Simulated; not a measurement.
# Alpha-Ga2Se3 ferroelectric layer monolayer in a perpendicular field, part 3 of 3

What dipole does a perpendicular field induce in the alpha-Ga2Se3 ferroelectric layer monolayer, and does the gap follow? A positive field points along +c.

Plane-wave DFT, PBE-D3(BJ), built-in PAW.

So far, gap along the path (eV): step 3 (single point, field 0) 1.04; step 5 (field -0.05 V/Å) 1.05; step 6 (field 0.1 V/Å) 1.01; step 7 (field 0.2 V/Å) 0.986; step 8 (field 0.3 V/Å) 0.958.

### 10. A changed input

This step: plane-wave DFT, PBE-D3(BJ), built-in PAW.

A run with a changed input: it repeats the earlier run at 0.05 V/Å with scf.mixing.algorithm to msr1, scf.mixing.beta to 0.3 and scf.mixing.ndim to 8.

input.yaml

```yaml
crystal:
  lattice:
    - [3.7913536589, 0.0, 0.0]
    - [-1.8956768295, 3.2834085834, 0.0]
    - [0.0, 0.0, 24.3412995187]
  atoms:
    - { symbol: Se, position: [0.0, 0.0, 0.3697419685] }
    - { symbol: Ga, position: [0.3333333333, 0.6666666667, 0.4171504253] }
    - { symbol: Se, position: [0.3333333333, 0.6666666667, 0.513360178] }
    - { symbol: Ga, position: [0.6666666667, 0.3333333333, 0.578746008] }
    - { symbol: Se, position: [0.0, 0.0, 0.6302580315] }
kpoints:
  mp_grid: { grid: [12, 12, 1] }
  band_path:
    path: [[0, 0, 0], [0.5, 0, 0], [0.33333333, 0.33333333, 0], [0, 0, 0]]
    npoints: 16
hamiltonian:
  xc: pbe
  dispersion: d3bj
scf:
  occupations: { method: fermi_dirac, width: 0.02585 }
  convergence: { dr2_threshold: 1.0e-10 }
  mixing: { algorithm: msr1, beta: 0.3, ndim: 8 }
efield:
  axis: 3
  dipole_correction: true
  ramp_position: 0.97
  ramp_width: 0.06
  amplitude: 0.05
output:
  write_potential: true
  write_density: true
  volumetric_format: npy
```

Started as:

```sh
dft run input.yaml --threads 4 --pin off --max-ram 6144MiB --backend cpu --events-out ev --progress --plain --runs-dir out
```

Numbers of over 12 decimals in the logs are rounded to 6 here.

Log:

```text
[...]
Crystal: 5 atoms, lattice volume = 303.014 Å³
Basis set: ecut = 420 eV, 5913 PW (Γ)
Bands: 45, of which v1, the nominal top of the filled ones, is band 37 counted from 1 (36 counted from 0)
Symmetry: 6 space group operations
[...]
k-points: 19 of 144 (time reversal used)
[...]
SCF iter  15: F=-23977.088605 eV  HF=-23977.088605 eV  |F-HF|=5.46e-11  |Δ(HF+E_count)|=  7.64e-11  Δρ=4.13e-8  dr2=9.48e-12  ethr=1.00e-12  p=-0.051 e·Å  D=-3.03e-2 V/Å  ΔV_dip=0.74 eV  dr2_dipole=1.25e-12  V_vac-E_F(+/−)=5.79/3.94 eV  ⟨swp⟩=3.0  Hψ=1711  notcnv=0
SCF 1 converged in 15 iterations: F = -23977.088605 eV  dr2 = 9.48e-12
[...]
SCF converged after 15 iterations
Free energy (F): -23977.088605 eV
[...]
Internal energy: -23977.088605 eV  (E = F + TS)
E sigma→0 (E₀):  -23977.088605 eV
Fermi energy:    0.163696 eV
Dipole field:    D = -0.030325 V/Å  (p = -0.050781 e·Å, saw-weighted, corrected)
Work function:   not extracted (applied field tilts the vacuum); planar V_es + V_field profile in the machine report
[...]
--- Band table (eV; the first three rows and the last of 19) ---
  k-point 0: bands = [... 33 lower, -0.7151, -0.7151, -0.5804, -0.5804, 0.6521, 1.6752, 3.3405, 3.9150, ... 4 higher]
  k-point 1: bands = [... 33 lower, -1.3463, -1.0220, -0.7972, -0.4218, 1.1019, 2.0808, 3.5943, 3.7995, ... 4 higher]
  k-point 2: bands = [... 33 lower, -1.7242, -1.4535, -1.2917, -0.3763, 1.6002, 2.3541, 3.3295, 4.1813, ... 4 higher]
  k-point 18: bands = [... 33 lower, -3.2248, -2.8661, -2.4251, -0.9161, 1.5738, 2.1165, 3.7444, 4.6252, ... 4 higher]
```

It took 40 s on 4 threads of Arm Neoverse N1, shared host; peak memory 0.77 GiB; 2.2 min of CPU time.

This step gave:

- gap on the k-mesh: 1.028 eV
- dipole along the normal: -0.05078 e·Å
- gap along the path: 1.026 eV
- smallest direct gap along the path: 1.233 eV
- gap, the smaller of path and mesh: 1.026 eV

The electronic bands at the labelled points (eV, zero at the Fermi level of the run, which the smearing sets inside the gap):

```csv
point,band 34,band 35,band 36,band 37,band 38,band 39,band 40,band 41
Γ,-0.88,-0.88,-0.74,-0.74,0.49,1.51,3.18,3.75
halfway,-2.30,-2.03,-1.61,-0.61,1.29,1.94,2.95,4.18
M,-2.89,-2.66,-1.61,-0.84,0.63,1.01,2.27,3.99
halfway,-3.12,-2.97,-2.02,-1.12,1.31,1.69,3.11,4.13
K,-3.39,-3.03,-2.59,-1.08,1.41,1.95,3.58,4.46
halfway,-3.08,-1.84,-1.50,-1.21,1.72,2.40,3.35,3.73
Γ,-0.88,-0.88,-0.74,-0.74,0.49,1.51,3.18,3.75
```

```csv
quantity,this run,earlier run,difference
dipole along the normal (e·Å),-0.05078,-0.05078,-3.4e-6
gap along the path (eV),1.026,1.026,2.0e-6
smallest direct gap along the path (eV),1.233,1.233,3.0e-6
gap on the k-mesh (eV),1.028,1.028,3.0e-6
```

Nothing in the table moves by 0.01 in its unit (for the dipole 0.5 % and 5e-5 e·Å).

### 11. The same run with other settings: crystal.symmetry = {"detect": false}

Another changed input: it repeats the earlier run at 0.05 V/Å with crystal.symmetry to detect: false.

Changes to input.yaml since step 10:

```diff
@@ -11,2 +11,3 @@
     - { symbol: Se, position: [0.0, 0.0, 0.6302580315] }
+  symmetry: { detect: false }
 kpoints:
@@ -22,3 +23,2 @@
   convergence: { dr2_threshold: 1.0e-10 }
-  mixing: { algorithm: msr1, beta: 0.3, ndim: 8 }
 efield:
```

Log:

```text
[...]
Crystal: 5 atoms, lattice volume = 303.014 Å³
Basis set: ecut = 420 eV, 5913 PW (Γ)
Bands: 45, of which v1, the nominal top of the filled ones, is band 37 counted from 1 (36 counted from 0)
Symmetry: 1 space group operations
k-points: 74 of 144 (time reversal used)
[...]
SCF iter  15: F=-23977.088605 eV  HF=-23977.088605 eV  |F-HF|=1.46e-11  |Δ(HF+E_count)|=    0.00e0  Δρ=3.96e-8  dr2=1.89e-11  ethr=1.00e-12  p=-0.051 e·Å  D=-3.03e-2 V/Å  ΔV_dip=0.74 eV  dr2_dipole=1.48e-12  V_vac-E_F(+/−)=5.79/3.94 eV  ⟨swp⟩=2.4  Hψ=6391  notcnv=0
SCF 1 converged in 15 iterations: F = -23977.088605 eV  dr2 = 1.89e-11
[...]
SCF converged after 15 iterations
Free energy (F): -23977.088605 eV
[...]
Internal energy: -23977.088605 eV  (E = F + TS)
E sigma→0 (E₀):  -23977.088605 eV
Fermi energy:    0.163699 eV
Dipole field:    D = -0.030323 V/Å  (p = -0.050778 e·Å, saw-weighted, corrected)
Work function:   not extracted (applied field tilts the vacuum); planar V_es + V_field profile in the machine report
[...]
--- Band table (eV; the first three rows and the last of 74) ---
  k-point 0: bands = [... 33 lower, -0.7151, -0.7151, -0.5804, -0.5804, 0.6521, 1.6752, 3.3405, 3.9150, ... 4 higher]
  k-point 1: bands = [... 33 lower, -1.3463, -1.0220, -0.7972, -0.4218, 1.1019, 2.0808, 3.5943, 3.7995, ... 4 higher]
  k-point 2: bands = [... 33 lower, -1.7242, -1.4535, -1.2917, -0.3763, 1.6002, 2.3541, 3.3295, 4.1813, ... 4 higher]
  k-point 73: bands = [... 33 lower, -2.7304, -2.4924, -1.4436, -0.6759, 0.7948, 1.1773, 2.4376, 4.1559, ... 4 higher]
```

It took 94 s on 4 threads; peak memory 1.3 GiB; 6 min of CPU time.

The electronic bands at the labelled points (eV, zero at the Fermi level of the run, which the smearing sets inside the gap):

(Unchanged from step 10.)

| quantity | this run | earlier run | difference |
| --- | --- | --- | --- |
| dipole along the normal (e·Å) | -0.05078 | -0.05078 | 3.5e-7 |
| gap along the path (eV) | 1.026 | 1.026 | -1.0e-6 |
| smallest direct gap along the path (eV) | 1.233 | 1.233 | -1.0e-6 |
| gap on the k-mesh (eV) | 1.028 | 1.028 | -8.5e-7 |

Nothing in the table moves by 0.01 in its unit (for the dipole 0.5 % and 5e-5 e·Å).

### 12. What came out

```yaml
gap_without_field: 1.04 eV
ionisation_energy_upper_face: 6.00 eV
electron_affinity_upper_face: 4.96 eV
step_between_the_vacuum_levels: 1.15 eV
equivalent_conductor_thickness_atoms_held: 8.22 Å
```

The induced dipole equals that of a perfect conductor 8.22 Å thick, while the outer atoms lie 6.34 Å apart; an out-of-plane ε follows only once a thickness t is chosen, by 1 − 1/ε = 8.22 Å / t. The two faces differ: the vacuum level above lies 1.15 eV higher than the one below. The gap goes from 1.04 eV to 0.96 eV at 0.3 V/Å. Semilocal functionals give gaps that are too small, and excitons are not included. Spin-orbit coupling is left out.

[Logs are printed without paths, hosts, clocks, repeated set-up lines and the standing remarks that a program may print on its own settings, such as how far it seeks lower states.]

[Hosts, paths, dates, database ids (printed as entryN), source tags and the programs' standing remarks are cut or masked in the printed files.]

[Maps of the electrostatic potential energy from the program leave out the sawtooth potential of an applied field or a dipole correction, so their vacuum need not be flat; planar profiles and work functions include it.]
